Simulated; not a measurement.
# Phonon-limited resistivity of ZrNb2 in the C11b ordering

Question: is the lattice of ZrNb2 in the C11b ordering stable, and if so, what are its coupling constant and resistivity? The first relaxation steps of the session are not shown, so no cell shown is the starting entry, unless a step says so.

Main program and level: unnamed code; DFT LDA, scalar-relativistic, plane waves, PAW.

The structure was built from a prototype and need not be the compound's stable phase.

**1. The cell after earlier relaxation steps**

The structure is tetragonal, space group I4/mmm (No. 139). Conventional cell: a = 3.313 Å, b = 3.313 Å, c = 10.110 Å, α = 90.00°, β = 90.00°, γ = 90.00°. Nearest to Zr lie 10 Nb at 2.97 to 3.24 Å and 4 Zr at 3.31 Å. Nearest to Nb lie 4 Nb at 2.74 Å and 5 Zr at 2.97 to 3.24 Å. Farther neighbours are not listed.

**2. Tight relaxation**

Phonons are second derivatives about the minimum, so the remaining forces must be small: the thresholds are tightened. Earlier relaxation steps are not shown.

The input, input.yaml:

```yaml
crystal:
  lattice:
    - [3.313005472, 0.0, -1.6219e-06]
    - [0.0, 3.313005472, -1.6219e-06]
    - [1.6565052107, 1.6565052107, 5.054961427]
  atoms:
    - { symbol: Zr, position: [0.0, 0.0, 0.0] }
    - { symbol: Nb, position: [0.6798266225, 0.6798266225, 0.6403467549] }
    - { symbol: Nb, position: [0.3201733775, 0.3201733775, 0.3596532451] }
kpoints:
  mp_grid: { grid: [8, 8, 8] }
hamiltonian:
  xc: lda
scf:
  occupations: { method: methfessel_paxton, width: 0.2 }
output:
  forces: true
  stress: true
  eigenvalues: true
relax:
  adjacent_minimum: "off"
  f_tol: 0.001
  max_steps: 60
  cell: { stress_tol: 0.01 }
```

Run with:

```sh
dft run input.yaml --threads 4 --pin off --max-ram 8192MiB --backend cpu --events-out ev --progress --plain --runs-dir out
```

Numbers of over 12 decimals in the logs are rounded to 6 here.

What it wrote:

```text
[the first part of the log is left out]
  E_paw        = -8780.531748  (= ΣΔE_a)
  E_vpaw       = -307.211258  (= ΣTr[D̂ρ^β])
  E_aug_tail   = 0.000035  (compensation charges beyond the density's cutoff)
  E_ewald      = -3760.217658
  E_core_change = 1.221790  (= ΣΔE_core)
  E_smearing   = -0.003798  (= −TS)
  E_closure    = -0.000000  (closes the sum)
  Σ components = -12962.557609   (vs F -12962.557609, Δ=0.00e0)
--- Forces (eV/Å), atoms counted from 1 ---
  atom   1  Zr    -0.00000000     0.00000000     0.00000000
  atom   2  Nb     0.00000000     0.00000000     0.00023631
  atom   3  Nb    -0.00000000    -0.00000000    -0.00023631
  max |Σ_I F_I| component: 8.67e-19 eV/Å
--- Stress (GPa, compression-positive) ---
       -0.000550      -0.000000       0.000000
       -0.000000      -0.000550       0.000000
        0.000000       0.000000       0.002064
  P = ⅓ Tr σ = 0.0003 GPa (0.003 kbar)
--- Band table (eV; the first three rows and the last of 59) ---
  k-point 0: bands = ["-36.9686", "-36.6115", "-30.8221", "-13.2807", "-13.2459", "-13.2459", "-12.8244", "-12.4767", "-12.4767", "-8.9051", "-8.7746", "-8.7746", "11.3239", "14.0150", "14.8565", "14.8869", "15.3938", "17.4583", "17.6918", "17.6918", "19.2550", "19.2550", "20.0374"]
  k-point 1: bands = ["-36.9680", "-36.6121", "-30.8224", "-13.2756", "-13.2480", "-13.2480", "-12.8229", "-12.4742", "-12.4742", "-8.9150", "-8.7747", "-8.7747", "11.4650", "13.8708", "14.4678", "14.9978", "15.6648", "17.4958", "17.6808", "17.6808", "18.8292", "18.8292", "20.3602"]
  k-point 2: bands = ["-36.9666", "-36.6135", "-30.8229", "-13.2632", "-13.2532", "-13.2532", "-12.8195", "-12.4680", "-12.4680", "-8.9390", "-8.7749", "-8.7749", "11.8722", "13.6269", "14.0153", "14.7039", "16.2815", "17.5956", "17.6620", "17.6620", "18.3224", "18.3224", "19.7695"]
  k-point 58: bands = ["-36.7517", "-36.7493", "-30.7576", "-13.6516", "-13.6516", "-13.0161", "-12.9650", "-12.5463", "-12.5463", "-9.1115", "-9.1115", "-8.8935", "14.0628", "14.1574", "15.5350", "15.5350", "16.1695", "16.2836", "16.2836", "18.7148", "18.7148", "20.3377", "20.7318"]
--- Relaxed structure (5 steps of the walk, 5 accepted, 1 SCFs on fresh bases) ---
  F+E_penalty+E_count = -12962.55760863 eV   max|allowed force component| = 2.363e-4 eV/Å   (the final SCF, on the basis selected at the relaxed cell)
  cell:  # Å, volume = 55.6752 Å³
    - [3.311620, -3.9684135797886774e-13, -1.6212265956863667e-6]
    - [-3.968413579790567e-13, 3.311620, -1.6212265956867528e-6]
    - [1.655812, 1.655812, 5.076691]
  atoms:
    - { symbol: Zr, position: [0, 0, 0] }
    - { symbol: Nb, position: [0.680696, 0.680696, 0.638608] }
    - { symbol: Nb, position: [0.319304, 0.319304, 0.361392] }
```

It took 27 s on 4 threads of Arm Neoverse N1, shared host; peak memory 0.42 GiB.

Relaxation path:

```tsv
step	energy less that of the first step (eV)	largest force component (eV/Å)	pressure (GPa)	volume (Å³)
1	0.0000	0.0715	0.28	55.48
2	-0.0004	0.0279	-0.56	55.93
3	-0.0007	0.0432	0.45	55.54
4	-0.0010	0.0042	-0.01	55.67
5	-0.0010	0.0002	0.00	55.68
6	-0.0010	0.0002	0.00	55.68
```

The log counts 1 steps on a newly chosen plane-wave basis, not all of them marked here; energy and pressure can jump at such steps.

```tsv
conventional cell, symmetrised	before	after	change
a (Å)	3.313	3.312	-0.0 %
b (Å)	3.313	3.312	-0.0 %
c (Å)	10.110	10.153	+0.4 %
volume (Å³/atom)	18.49	18.56	+0.3 %
```

The relaxed structure:

```
Zr Nb
1.0
     3.31162    0.00000    0.00000
     0.00000    3.31162    0.00000
     1.65581    1.65581    5.07669
Zr Nb
1 2
Direct
  0.00000 0.00000 0.00000
  0.68070 0.68070 0.63861
  0.31930 0.31930 0.36139
```

This step gave:

```
pressure          : 3.21e-4 GPa
volume per atom   : 18.56 Å³
metallic on mesh  : yes
gap on the k-mesh : 0 eV
```

The largest force is now 2.4e-4 eV/Å and the largest stress component 0.0021 GPa, small enough for phonons.

**3. Resistivity: q 2×2×2, k 8×8×8, scattering 12×12×12**

Phonons, couplings and the Boltzmann equation in one run.

The input, input.yaml:

```yaml
crystal:
  lattice:
    - [3.311619817, 0.0, -1.6212e-06]
    - [0.0, 3.311619817, -1.6212e-06]
    - [1.6558123938, 1.6558123938, 5.0766905521]
  atoms:
    - { symbol: Zr, position: [0.0, 0.0, 0.0] }
    - { symbol: Nb, position: [0.6806958255, 0.6806958255, 0.6386083491] }
    - { symbol: Nb, position: [0.3193041745, 0.3193041745, 0.3613916509] }
kpoints:
  mp_grid: { grid: [8, 8, 8] }
hamiltonian:
  xc: lda
scf:
  occupations: { method: methfessel_paxton, width: 0.2 }
output:
  eigenvalues: true
phonons:
  method: dfpt
  qmesh: [2, 2, 2]
  temperatures: { t_max: 1000, t_step: 50 }
  qpath:
    path:
      - [[0.0, 0.0, 0.0], [0.5, 0.5, 0.5], [0.5, 0.5, 0.75], [0.5, 0.0, 0.5], [0.0, 0.0, 0.0], [0.0, 0.0, 0.5], [0.44681008, 0.0, 0.72340504]]
      - [[0.55318992, 0.0, 0.27659496], [0.0, 0.0, 0.0]]
      - [[0.5, 0.5, 0.5], [0.55318992, 0.44681008, 0.5]]
      - [[0.44681008, 0.44681008, 0.94681008], [0.0, 0.0, 0.5]]
    npoints: 10
  electrical_resistivity:
    mesh: [12, 12, 12]
    temperatures: [20.0, 50.0, 77.0, 100.0, 150.0, 200.0, 300.0, 400.0, 600.0, 800.0]
```

What it wrote:

```text
[the first part of the log is left out]
  E_hartree    = 633.891599
  E_xc         = -511.355827
  E_vxc        = -618.536431  (∫ρ·V_xc dr)
  E_paw        = -8780.531750  (= ΣΔE_a)
  E_vpaw       = -307.211259  (= ΣTr[D̂ρ^β])
  E_aug_tail   = 0.000035  (compensation charges beyond the density's cutoff)
  E_ewald      = -3760.217658
  E_core_change = 1.221790  (= ΣΔE_core)
  E_smearing   = -0.003798  (= −TS)
  E_closure    = -0.000000  (closes the sum)
  Σ components = -12962.557609   (vs F -12962.557609, Δ=0.00e0)
--- Band table (eV; the first three rows and the last of 59) ---
  k-point 0: bands = ["-36.9686", "-36.6115", "-30.8221", "-13.2807", "-13.2459", "-13.2459", "-12.8244", "-12.4767", "-12.4767", "-8.9051", "-8.7746", "-8.7746", "11.3239", "14.0150", "14.8565", "14.8869", "15.3938", "17.4583", "17.6918", "17.6918", "19.2550", "19.2550", "20.0374"]
  k-point 1: bands = ["-36.9680", "-36.6121", "-30.8224", "-13.2756", "-13.2480", "-13.2480", "-12.8229", "-12.4742", "-12.4742", "-8.9150", "-8.7747", "-8.7747", "11.4650", "13.8708", "14.4678", "14.9978", "15.6648", "17.4958", "17.6808", "17.6808", "18.8292", "18.8292", "20.3602"]
  k-point 2: bands = ["-36.9666", "-36.6135", "-30.8229", "-13.2632", "-13.2532", "-13.2532", "-12.8195", "-12.4680", "-12.4680", "-8.9390", "-8.7749", "-8.7749", "11.8722", "13.6269", "14.0153", "14.7039", "16.2815", "17.5956", "17.6620", "17.6620", "18.3224", "18.3224", "19.7695"]
  k-point 58: bands = ["-36.7517", "-36.7493", "-30.7576", "-13.6516", "-13.6516", "-13.0161", "-12.9650", "-12.5463", "-12.5463", "-9.1115", "-9.1115", "-8.8935", "14.0628", "14.1574", "15.5350", "15.5350", "16.1695", "16.2836", "16.2836", "18.7148", "18.7148", "20.3377", "20.7318"]
--- Phonons (Γ-DFPT): 4 representative perturbations + reference (Σ response iterations 16) ---
  ASR residual: 1.141e-5 → 0.000e0 eV/Å²; symmetrization residual: 3.218e-4 eV/Å²
  ASR residual per site (eV/Å²): 1.14e-5 8.54e-6 8.54e-6
  Γ frequencies (cm⁻¹): 0.00 0.00 0.00 140.14 140.14 161.13 161.13 171.03 185.90
--- Phonons (arbitrary-q DFPT): 4 irreducible q on the 2×2×2 mesh ---
  q = [0.0000, 0.0000, 0.0000] (star 1, of the zone-centre solve; hermiticity 4.26e-5, symmetrization 2.13e-5): -0.00 0.00 0.00 140.14 140.14 161.13 161.13 171.03 185.90
  q = [0.0000, 0.0000, -0.5000] (star 1, 4 solved perturbations in 490 linear systems a pass and spin channel, the states on 260 of 512 k-point pairs; hermiticity 1.91e-4, symmetrization 9.55e-5): -30.72 -30.72 58.84 58.84 123.94 174.00 182.51 197.86 197.86
  q = [0.0000, -0.5000, 0.0000] (star 4, 6 solved perturbations on 150 of 512 k-point pairs; hermiticity 3.42e-4, symmetrization 1.09e-5): 74.56 101.03 116.05 124.20 128.57 148.63 150.81 176.99 179.49
  q = [-0.5000, -0.5000, 0.0000] (star 2, 4 solved perturbations in 600 linear systems a pass and spin channel, the states on 260 of 512 k-point pairs; hermiticity 1.99e-4, symmetrization 9.96e-5): 119.04 124.10 131.84 134.39 137.12 151.55 152.07 166.26 166.99
  sum rule: each row above includes the acoustic sum rule's correction from the zone centre's row sums; it moved no ω² by more than (0.18 cm⁻¹)²
  mesh force constants: q→R imaginary residual 1.39e-17; ASR residual 1.141e-5 → 0.000e0 eV/Å²; symmetrization residual 7.994e-15 eV/Å²
  interpolated dispersion: 94 rows × 9 modes
  density of states and harmonic sums: on the 20×20×12 q-mesh, interpolated from the force constants of a 2×2×2 supercell (no non-analytic term)
  largest difference from the sums on the solved wave vectors: F 1.29e-1 eV, S 1.80e-4 and C_V 5.08e-5 eV/K
  zero-point energy: 0.074068 eV/cell   skipped modes (ω ≤ 0): 59, of them read as no rigid motion or as one in doubt: 56 (3.500e-2 modes/cell left out, lowest -31.29 cm⁻¹)   left out of the sums: 3.96e-3 of the cell's modes: C_V's classical limit lies that fraction below 3 k_B per atom; for a crystal, a wire or a layer, F and S can be off by more, and a phonons.interpolated_qmesh denser along its periods is the remedy for the sampling
Error: electrical resistivity: the mode of lowest frequency at the wavevector [0.0000, 0.0000, 0.4167] is imaginary, -31.29 cm⁻¹ (written negative): the force constants describe an unstable lattice; relax the structure, enlarge phonons.supercell (under dfpt, kpoints.mp_grid), or, with a block electrical_resistivity or superconductivity, name a file of force constants under which the crystal is stable (phonons.electron_phonon_force_constants)
The harmonic force constants that this run solved are whole in <dir>
```

Run time: 7.9 min. Hardware: 4 threads; peak memory 1.1 GiB.

The run ended with an error.

The program's message: “electrical resistivity: the mode of lowest frequency at the wavevector [0.0000, 0.0000, 0.4167] is imaginary, -31.29 cm⁻¹ (written negative): the force constants describe an unstable lattice; relax th …”

The run stops because a mode is imaginary on the scattering mesh, where no scattering rate is defined; denser k meshes, other smearings and, between solved wavevectors, finer q meshes show whether the instability is real.

(Continued in part 2 of 2.)

[Logs are printed without paths, hosts, clocks, repeated set-up lines and the standing remarks that a program may print on its own settings, such as how far it seeks lower states.]

[Hosts, paths, dates, database ids (printed as entryN), source tags and the programs' standing remarks are cut or masked in the printed files.]
